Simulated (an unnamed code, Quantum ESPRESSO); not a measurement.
# Quantum ESPRESSO and the unnamed code on the carriers of Ca2SeO (invented, started as CuAu-ordered zincblende), part 4 of 5

Aim: do two plane-wave programs agree on the gap, masses and deformation potentials of Ca2SeO (invented, started as CuAu-ordered zincblende)?

Quantum ESPRESSO 7.5 and the unnamed code; DFT PBEsol, scalar-relativistic, plane waves, GBRV ultrasoft pseudopotentials (the session's first sound run).

So far, hole density-of-states mass at 300 K (m_e): step 5 (transport from the interpolated bands, Quantum ESPRESSO) 0.798.

### 7. Zone-centre phonons and dielectric response, Quantum ESPRESSO

Polar scattering is set by the two dielectric constants and the longitudinal optical modes, which linear response at the zone centre gives.

This step: DFT PBEsol, scalar-relativistic, plane waves, GBRV ultrasoft pseudopotentials (Quantum ESPRESSO 7.5).

ph.in

```
phonons
 &inputph
    prefix='x',
    outdir='./tmp',
    fildyn='g.dyn',
    tr2_ph=1.0d-16,
    epsil=.true.,
 /
0.000000000 0.000000000 0.000000000
```

scf.in

```
 &control
    calculation='scf',
    prefix='x',
    outdir='./tmp',
    pseudo_dir='./pseudo',
    tprnfor=.true.,
    tstress=.true.,
 /
 &system
    ibrav=0,
    nat=4,
    ntyp=3,
    ecutwfc=45.0,
    ecutrho=270.0,
    occupations='fixed',
    nbnd=18,
 /
 &electrons
    conv_thr=1.0d-12,
    mixing_beta=0.7,
    electron_maxstep=100,
 /
ATOMIC_SPECIES
 O      15.9990  O.upf
 Se     78.9710  Se.upf
 Ca     40.0780  Ca.upf
CELL_PARAMETERS angstrom
     4.569272254    0.000000000    0.000000000
     0.000000000    4.569272254    0.000000000
     0.000000000    0.000000000    3.947501312
ATOMIC_POSITIONS crystal
 O      0.000000000   0.000000000   0.000000000
 Se     0.500000000   0.500000000   0.500000000
 Ca     0.000000000   0.500000000   0.000000000
 Ca     0.500000000   0.000000000   1.000000000
K_POINTS automatic
 6 6 4 0 0 0
```

On the command line:

```sh
$ OMP_NUM_THREADS=1 mpirun -n 4 ph.x -nk 4 -in ph.in > ph.out
```

What it wrote:

```text
[banner, memory and clock lines left out]
Program PHONON v.7.5

     ./tmp/x.save/

     IMPORTANT: XC functional enforced from input :
     Exchange-correlation= PBESOL
                           (   1   4  10   8   0   0   0)
     Any further DFT definition will be discarded
     Please, verify this is what you really want

     G-vector sticks info

     Check: negative core charge=   -0.000002
     Reading collected, re-writing distributed wavefunctions in ./tmp/

     Number and degeneracy of irreps per q-point
       N         xq(1)         xq(2)         xq(3)   N irreps
       1   0.000000000   0.000000000   0.000000000       8
        1   1   1   1   2   2   2   2

     Calculation of q =    0.0000000   0.0000000   0.0000000

     phonons

     bravais-lattice index     =            0
     lattice parameter (alat)  =       8.6347  a.u.
     unit-cell volume          =     556.1769 (a.u.)^3
     number of atoms/cell      =            4
     number of atomic types    =            3
     kinetic-energy cut-off    =      45.0000  Ry
     charge density cut-off    =     270.0000  Ry
     convergence threshold     =      1.0E-16
     beta                      =       0.7000
     number of iterations used =            4
     Exchange-correlation= PBESOL
                           (   1   4  10   8   0   0   0)

     celldm(1)=    8.63467  celldm(2)=    0.00000  celldm(3)=    0.00000
     celldm(4)=    0.00000  celldm(5)=    0.00000  celldm(6)=    0.00000

     crystal axes: (cart. coord. in units of alat)
               a(1) = (  1.0000  0.0000  0.0000 )
               a(2) = (  0.0000  1.0000  0.0000 )
               a(3) = (  0.0000  0.0000  0.8639 )

     reciprocal axes: (cart. coord. in units 2 pi/alat)
               b(1) = (  1.0000  0.0000  0.0000 )
               b(2) = (  0.0000  1.0000  0.0000 )
               b(3) = (  0.0000  0.0000  1.1575 )

     Atoms inside the unit cell:

     Cartesian axes

     site n.  atom      mass           positions (alat units)
        1  O      15.9990   tau(    1) = (    0.00000    0.00000    0.00000  )
        2  Se     78.9710   tau(    2) = (    0.50000    0.50000    0.43196  )
        3  Ca     40.0780   tau(    3) = (    0.00000    0.50000    0.00000  )
        4  Ca     40.0780   tau(    4) = (    0.50000    0.00000    0.86392  )

     Computing dynamical matrix for
                    q = (   0.0000000   0.0000000   0.0000000 )

     17 Sym.Ops. (with q -> -q+G )

     G cutoff =  509.9127  (  41667 G-vectors)     FFT grid: ( 45, 45, 40)
     G cutoff =  339.9418  (  22707 G-vectors)  smooth grid: ( 40, 40, 32)
     number of k points=    30
                       cart. coord. in units 2pi/alat
        k(    1) = (   0.0000000   0.0000000   0.0000000), wk =   0.0138889
        k(    2) = (   0.0000000   0.0000000   0.2893775), wk =   0.0277778
        k(    3) = (   0.0000000   0.0000000  -0.5787550), wk =   0.0138889
        k(    4) = (   0.0000000   0.1666667   0.0000000), wk =   0.0555556
        k(    5) = (   0.0000000   0.1666667   0.2893775), wk =   0.1111111
        k(    6) = (   0.0000000   0.1666667  -0.5787550), wk =   0.0555556
        k(    7) = (   0.0000000   0.3333333   0.0000000), wk =   0.0555556
        k(    8) = (   0.0000000   0.3333333   0.2893775), wk =   0.1111111
        k(    9) = (   0.0000000   0.3333333  -0.5787550), wk =   0.0555556
        k(   10) = (   0.0000000  -0.5000000   0.0000000), wk =   0.0277778
        k(   11) = (   0.0000000  -0.5000000   0.2893775), wk =   0.0555556
        k(   12) = (   0.0000000  -0.5000000  -0.5787550), wk =   0.0277778
        k(   13) = (   0.1666667   0.1666667   0.0000000), wk =   0.0555556
        k(   14) = (   0.1666667   0.1666667   0.2893775), wk =   0.1111111
        k(   15) = (   0.1666667   0.1666667  -0.5787550), wk =   0.0555556
        k(   16) = (   0.1666667   0.3333333   0.0000000), wk =   0.1111111
[...]
k(   23) = (   0.3333333   0.3333333   0.2893775), wk =   0.1111111
        k(   24) = (   0.3333333   0.3333333  -0.5787550), wk =   0.0555556
        k(   25) = (   0.3333333  -0.5000000   0.0000000), wk =   0.0555556
        k(   26) = (   0.3333333  -0.5000000   0.2893775), wk =   0.1111111
        k(   27) = (   0.3333333  -0.5000000  -0.5787550), wk =   0.0555556
        k(   28) = (  -0.5000000  -0.5000000   0.0000000), wk =   0.0138889
        k(   29) = (  -0.5000000  -0.5000000   0.2893775), wk =   0.0277778
        k(   30) = (  -0.5000000  -0.5000000  -0.5787550), wk =   0.0138889

     PseudoPot. # 1 for O  read from file:
     ./pseudo/O.upf
     Pseudo is Ultrasoft + core correction, Zval =  6.0
     Using radial grid of  737 points,  5 beta functions with:
                l(1) =   0
                l(2) =   0
                l(3) =   1
                l(4) =   1
                l(5) =   2
     Q(r) pseudized with  8 coefficients,  rinner =    0.900   0.900   0.900
                                                       0.900   0.900

     PseudoPot. # 2 for Se read from file:
     ./pseudo/Se.upf
     Pseudo is Ultrasoft + core correction, Zval =  6.0
     Using radial grid of  877 points,  6 beta functions with:
                l(1) =   0
                l(2) =   0
                l(3) =   1
                l(4) =   1
                l(5) =   2
                l(6) =   2
     Q(r) pseudized with  8 coefficients,  rinner =    1.300   1.300   1.300
                                                       1.300   1.300

     PseudoPot. # 3 for Ca read from file:
     ./pseudo/Ca.upf
     Pseudo is Ultrasoft + core correction, Zval = 10.0
     Using radial grid of  845 points,  6 beta functions with:
                l(1) =   0
                l(2) =   0
                l(3) =   1
                l(4) =   1
                l(5) =   2
                l(6) =   2
     Q(r) pseudized with  8 coefficients,  rinner =    1.500   1.500   1.500
                                                       1.500   1.500

     Mode symmetry, D_4h(4/mmm) point group:

     Electric field:
     Dielectric constant
     Born effective charges as d Force / d E

     Atomic displacements:
     There are    8 irreducible representations

     Representation     1      1 modes -  To be done

     Representation     2      1 modes -  To be done

     Representation     3      1 modes -  To be done

     Representation     4      1 modes -  To be done

     Representation     5      2 modes -  To be done

     Representation     6      2 modes -  To be done

     Representation     7      2 modes -  To be done

     Representation     8      2 modes -  To be done

     Alpha used in Ewald sum =   2.5000

     Electric Fields Calculation

[...]
Ez  (        0.00000        0.00000        2.30153 )
           atom    4  Ca    Mean Z*:        2.46687
      Ex  (        2.59574        0.00000        0.00000 )
      Ey  (        0.00000        2.50334        0.00000 )
      Ez  (        0.00000        0.00000        2.30153 )

          Effective charges Sum: Mean:       -0.10320
             -0.00703        0.00000        0.00000
              0.00000       -0.00703        0.00000
              0.00000        0.00000       -0.29552

          Effective charges (d Force / dE) in cartesian axis with asr applied:
           atom    1  O     Mean Z*:       -2.70911
      E*x (       -3.29727        0.00000        0.00000 )
      E*y (        0.00000       -3.29727        0.00000 )
      E*z (        0.00000        0.00000       -1.53280 )
           atom    2  Se    Mean Z*:       -2.27622
      E*x (       -1.80533        0.00000        0.00000 )
      E*y (        0.00000       -1.80533        0.00000 )
      E*z (        0.00000        0.00000       -3.21802 )
           atom    3  Ca    Mean Z*:        2.49267
      E*x (        2.50510        0.00000        0.00000 )
      E*y (        0.00000        2.59750        0.00000 )
      E*z (        0.00000        0.00000        2.37541 )
           atom    4  Ca    Mean Z*:        2.49267
      E*x (        2.59750        0.00000        0.00000 )
      E*y (        0.00000        2.50510        0.00000 )
      E*z (        0.00000        0.00000        2.37541 )

     Representation #   1 mode #   1

     Self-consistent Calculation

      thresh= 1.000E-02 alpha_mix =  0.700 |ddv_scf|^2 =  2.727E-06

      thresh= 1.651E-04 alpha_mix =  0.700 |ddv_scf|^2 =  1.557E-07

      thresh= 3.946E-05 alpha_mix =  0.700 |ddv_scf|^2 =  7.867E-09

      thresh= 8.870E-06 alpha_mix =  0.700 |ddv_scf|^2 =  2.098E-11

      thresh= 4.581E-07 alpha_mix =  0.700 |ddv_scf|^2 =  1.843E-13

      thresh= 4.293E-08 alpha_mix =  0.700 |ddv_scf|^2 =  6.774E-15

      thresh= 8.231E-09 alpha_mix =  0.700 |ddv_scf|^2 =  3.062E-16

      thresh= 1.750E-09 alpha_mix =  0.700 |ddv_scf|^2 =  1.483E-17

     End of self-consistent calculation

     Convergence has been achieved

     Representation #   2 mode #   2

     Self-consistent Calculation

[...]
End of self-consistent calculation

     Convergence has been achieved

     Representation #   3 mode #   3

     Self-consistent Calculation

[...]
End of self-consistent calculation

     Convergence has been achieved

     Representation #   4 mode #   4

     Self-consistent Calculation

[...]
End of self-consistent calculation

     Convergence has been achieved

     Representation #   5 modes #   5   6

     Self-consistent Calculation

[...]
End of self-consistent calculation

     Convergence has been achieved

     Representation #   6 modes #   7   8

     Self-consistent Calculation

[...]
End of self-consistent calculation

     Convergence has been achieved

     Representation #   7 modes #   9  10

     Self-consistent Calculation

[...]
End of self-consistent calculation

     Convergence has been achieved

     Representation #   8 modes #  11  12

     Self-consistent Calculation

      thresh= 1.000E-02 alpha_mix =  0.700 |ddv_scf|^2 =  1.262E-06

      thresh= 1.123E-04 alpha_mix =  0.700 |ddv_scf|^2 =  3.418E-07

      thresh= 5.847E-05 alpha_mix =  0.700 |ddv_scf|^2 =  5.076E-09

      thresh= 7.125E-06 alpha_mix =  0.700 |ddv_scf|^2 =  3.161E-11

      thresh= 5.622E-07 alpha_mix =  0.700 |ddv_scf|^2 =  1.842E-12

      thresh= 1.357E-07 alpha_mix =  0.700 |ddv_scf|^2 =  2.767E-14

      thresh= 1.663E-08 alpha_mix =  0.700 |ddv_scf|^2 =  1.583E-15

      thresh= 3.978E-09 alpha_mix =  0.700 |ddv_scf|^2 =  2.310E-17

     End of self-consistent calculation

     Convergence has been achieved

     Number of q in the star =    1
     List of q in the star:
          1   0.000000000   0.000000000   0.000000000

          Dielectric constant in cartesian axis

          (       4.722990088       0.000000000       0.000000000 )
          (       0.000000000       4.722990088       0.000000000 )
          (       0.000000000       0.000000000       5.794527762 )

          Effective charges (d Force / dE) in cartesian axis without acoustic sum rule applied (asr)

           atom    1  O     Mean Z*:       -2.73491
      Ex  (       -3.29903        0.00000        0.00000 )
      Ey  (        0.00000       -3.29903        0.00000 )
      Ez  (        0.00000        0.00000       -1.60668 )
           atom    2  Se    Mean Z*:       -2.30202
      Ex  (       -1.80709        0.00000        0.00000 )
      Ey  (        0.00000       -1.80709        0.00000 )
      Ez  (        0.00000        0.00000       -3.29190 )
           atom    3  Ca    Mean Z*:        2.46687
      Ex  (        2.50334        0.00000        0.00000 )
      Ey  (        0.00000        2.59574        0.00000 )
      Ez  (        0.00000        0.00000        2.30153 )
           atom    4  Ca    Mean Z*:        2.46687
      Ex  (        2.59574        0.00000        0.00000 )
      Ey  (        0.00000        2.50334        0.00000 )
      Ez  (        0.00000        0.00000        2.30153 )

          Effective charges Sum: Mean:       -0.10320
             -0.00703        0.00000        0.00000
              0.00000       -0.00703        0.00000
              0.00000        0.00000       -0.29552

          Effective charges (d Force / dE) in cartesian axis with asr applied:
           atom    1  O     Mean Z*:       -2.70911
      E*x (       -3.29727        0.00000        0.00000 )
      E*y (        0.00000       -3.29727        0.00000 )
      E*z (        0.00000        0.00000       -1.53280 )
           atom    2  Se    Mean Z*:       -2.27622
      E*x (       -1.80533        0.00000        0.00000 )
      E*y (        0.00000       -1.80533        0.00000 )
      E*z (        0.00000        0.00000       -3.21802 )
           atom    3  Ca    Mean Z*:        2.49267
      E*x (        2.50510        0.00000        0.00000 )
      E*y (        0.00000        2.59750        0.00000 )
      E*z (        0.00000        0.00000        2.37541 )
           atom    4  Ca    Mean Z*:        2.49267
      E*x (        2.59750        0.00000        0.00000 )
      E*y (        0.00000        2.50510        0.00000 )
      E*z (        0.00000        0.00000        2.37541 )

     Diagonalizing the dynamical matrix

     q = (    0.000000000   0.000000000   0.000000000 )

 **************************************************************************
     freq (    1) =      -0.146443 [THz] =      -4.884819 [cm-1]
     freq (    2) =      -0.146443 [THz] =      -4.884819 [cm-1]
     freq (    3) =      -0.106495 [THz] =      -3.552291 [cm-1]
     freq (    4) =       1.569991 [THz] =      52.369263 [cm-1]
     freq (    5) =       4.476121 [THz] =     149.307331 [cm-1]
     freq (    6) =       4.476121 [THz] =     149.307331 [cm-1]
     freq (    7) =       4.637925 [THz] =     154.704509 [cm-1]
     freq (    8) =       6.321299 [THz] =     210.855855 [cm-1]
     freq (    9) =       7.310097 [THz] =     243.838575 [cm-1]
     freq (   10) =       7.310097 [THz] =     243.838575 [cm-1]
     freq (   11) =       9.172366 [THz] =     305.957184 [cm-1]
     freq (   12) =       9.172366 [THz] =     305.957184 [cm-1]
 **************************************************************************

     Mode symmetry, D_4h(4/mmm) point group:

     freq (   1-   2) =         -4.9  [cm-1]   --> E_u  X_5' M_5'  I
     freq (   3-   3) =         -3.6  [cm-1]   --> A_2u X_4' M_4'  I
     freq (   4-   4) =         52.4  [cm-1]   --> B_2u X_3' M_3'
     freq (   5-   6) =        149.3  [cm-1]   --> E_u  X_5' M_5'  I
     freq (   7-   7) =        154.7  [cm-1]   --> A_2u X_4' M_4'  I
     freq (   8-   8) =        210.9  [cm-1]   --> A_2u X_4' M_4'  I
     freq (   9-  10) =        243.8  [cm-1]   --> E_u  X_5' M_5'  I
     freq (  11-  12) =        306.0  [cm-1]   --> E_u  X_5' M_5'  I
```

ε∞:

```
4.72 0.00 0.00
0.00 4.72 0.00
0.00 0.00 5.79
```

Born charge (rows field, columns displacement), before the sum rule (e), principal values of the symmetric part by kind of site:

```tsv
atom	atoms with these values	low	middle	high	mean
O1	1	-3.30	-3.30	-1.61	-2.73
Se2	1	-3.29	-1.81	-1.81	-2.30
Ca3	2	2.30	2.50	2.60	2.47
```

In full for Se2:

```
-1.81  0.00  0.00
 0.00 -1.81  0.00
 0.00  0.00 -3.29
```

Normalised displacements of the dynamical-matrix file; no sum rule. Modes at Γ, with each element's share of the kinetic energy:

```tsv
mode	frequency (cm⁻¹)	symmetry	O %	Se %	Ca %
1	-4.9	E_u X_5' M_5' I	9	45	46
2	-4.9	E_u X_5' M_5' I	9	45	46
3	-3.6	A_2u X_4' M_4' I	9	45	46
4	52.4	B_2u X_3' M_3'	0	0	100
5	149.3	E_u X_5' M_5' I	5	53	41
6	149.3	E_u X_5' M_5' I	5	53	41
7	154.7	A_2u X_4' M_4' I	5	55	40
8	210.9	A_2u X_4' M_4' I	86	0	14
9	243.8	E_u X_5' M_5' I	14	1	85
10	243.8	E_u X_5' M_5' I	14	1	85
11	306.0	E_u X_5' M_5' I	71	1	28
12	306.0	E_u X_5' M_5' I	71	1	28
```

Displacements in mode 4 (52.4 cm⁻¹), the largest set to 1:
```
O1   0.00  0.00  0.00
Se2  0.00  0.00  0.00
Ca3  0.00  0.00 -1.00
Ca4  0.00  0.00  1.00
```

Displacements in mode 5 (149.3 cm⁻¹), the largest set to 1:
```
O1   0.64 -0.03  0.00
Se2 -0.94  0.04  0.00
Ca3  0.58 -0.04  0.00
Ca4  1.00 -0.02  0.00
```

The sum of the Born charges reaches 0.30 e in its largest component instead of zero, so the field response is not converged.

(Part 4 of 5 ends here.)

[Launcher and loader lines and one remark on files are left out of these logs.]

[Logs are printed without paths, hosts, clocks, repeated set-up lines and the standing remarks that a program may print on its own settings, such as how far it seeks lower states.]

[Hosts, paths, dates, database ids (printed as entryN), source tags and the programs' standing remarks are cut or masked in the printed files.]
